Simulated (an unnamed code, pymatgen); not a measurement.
**Mn₄P: calculated diffraction lines**

Space group R-3m (no. 166), a = 2.5570 Å, c = 28.7220 Å.

```csv
site,atom,x,y,z
6c,Mn,2/3,1/3,0.7305
6c,Mn,0,0,0.7982
3a,P,0,0,0
```

A made-up structure: cell and coordinates come from a PBE relaxation of a made-up starting structure.

Predict the lines for X-rays of λ = 0.7749 Å, 1° to 35° (lines of intensity 0.1 or more), with isotropic B of 0.95 Å² (Mn) and 0.89 Å² (P).

| 2θ (°) | d (Å) | I | hkl |
| --- | --- | --- | --- |
| 4.639 | 9.5740 | 5.3 | 003 |
| 9.285 | 4.7870 | 2.8 | 006 |
| 13.947 | 3.1913 | 1.0 | 009 |
| 18.632 | 2.3935 | 2.7 | 0 0 12 |
| 20.214 | 2.2079 | 1.3 | 101 |
| 20.394 | 2.1886 | 1.8 | 012 |
| 21.100 | 2.1161 | 1.1 | 104 |
| 21.615 | 2.0662 | 100.0 | 015 |
| 22.936 | 1.9488 | 2.5 | 107 |
| 23.348 | 1.9148 | 24.9 | 0 0 15 |
| 25.527 | 1.7537 | 56.7 | 1 0 10 |
| 26.525 | 1.6889 | 0.5 | 0 1 11 |
| 29.837 | 1.5050 | 0.2 | 0 1 14 |
| 32.263 | 1.3945 | 0.2 | 1 0 16 |
| 33.530 | 1.3432 | 1.5 | 0 1 17 |

The strongest lines are 015 at 21.61°, 1 0 10 at 25.53° and 0 0 15 at 23.35°. These are simulated lines (pymatgen; kinematic powder X-ray diffraction, neutral independent atoms without anomalous dispersion, Lorentz-polarisation factor of an unpolarised beam without monochromator). In this Laue class inequivalent planes fall at the same angle; a line is named by one strong member, which may differ between radiations.

Intensity goes as |F|² × multiplicity × Lorentz-polarisation factor, with F = Σ f exp(−B s²) × Σ exp 2πi(hx + ky + lz) over the elements, s = sin θ/λ (f in electrons):

| hkl | s (Å⁻¹) | Mn: f·T × phase sum | P: f·T × phase sum | abs F | m | LP | I |
| --- | --- | --- | --- | --- | --- | --- | --- |
| 015 | 0.242 | 16.65 × (11.97) | 9.00 × (3.00) | 226.2 | 6 | 54.0 | 100.0 |
| 0 1 14 | 0.332 | 13.36 × (-2.86) | 7.43 × (3.00) | 16.0 | 6 | 27.4 | 0.3 |
| 0 0 12 | 0.209 | 17.96 × (-4.69) | 9.75 × (3.00) | 54.9 | 2 | 73.4 | 2.7 |

For 015, |F| is 100 % of what all atoms in phase would give; for 0 1 14 it is 9 %.

Q: Which lines appear with neutrons of λ = 1.225 Å between 10° and 55°, and how strong are they (lines of intensity 0.5 or more; no thermal factor)?

```tsv
2θ (°)	d (Å)	I	hkl
14.702	4.7870	100.0	006
22.130	3.1913	44.5	009
29.654	2.3935	39.5	0 0 12
32.212	2.2079	66.3	101
32.504	2.1886	70.5	012
33.649	2.1161	61.0	104
34.487	2.0662	70.7	015
36.637	1.9488	67.8	107
37.311	1.9148	19.1	0 0 15
37.928	1.8848	34.8	018
40.883	1.7537	50.6	1 0 10
42.528	1.6889	39.1	0 1 11
45.145	1.5957	5.0	0 0 18
46.109	1.5641	19.2	1 0 13
48.031	1.5050	31.2	0 1 14
52.109	1.3945	27.0	1 0 16
53.209	1.3677	8.4	0 0 21
54.258	1.3432	47.1	0 1 17
```

The strongest lines are 006 at 14.70°, 015 at 34.49° and 012 at 32.50°. These are simulated lines (pymatgen; kinematic powder neutron diffraction, constant wavelength, bound coherent scattering lengths of natural elements, Lorentz factor 1/(sin² θ cos θ), nuclear scattering alone). In this Laue class inequivalent planes fall at the same angle; a line is named by one strong member, which may differ between radiations.

Scattering powers: Mn Z = 25, b = -3.73 fm and P Z = 15, b = 5.13 fm. Mn scatters neutrons with a negative length.

Run times and hardware (Mn4P), all on 4 threads of Arm Neoverse V1, shared host:

| program | run | level | atoms | k-mesh | cutoff | wall time |
| --- | --- | --- | --- | --- | --- | --- |
| pymatgen | X-ray powder pattern | – | – | – | – | 1.6 s |
| pymatgen | neutron powder pattern | – | – | – | – | 1.6 s |
| unnamed code | cell relaxation | PBE, spin-polarised | 5 | 11×11×11 | 420 eV | 5.7 min |

[Logs are printed without paths, hosts, clocks, repeated set-up lines and the standing remarks that a program may print on its own settings, such as how far it seeks lower states.]

[A formula made up here can match a known compound.]
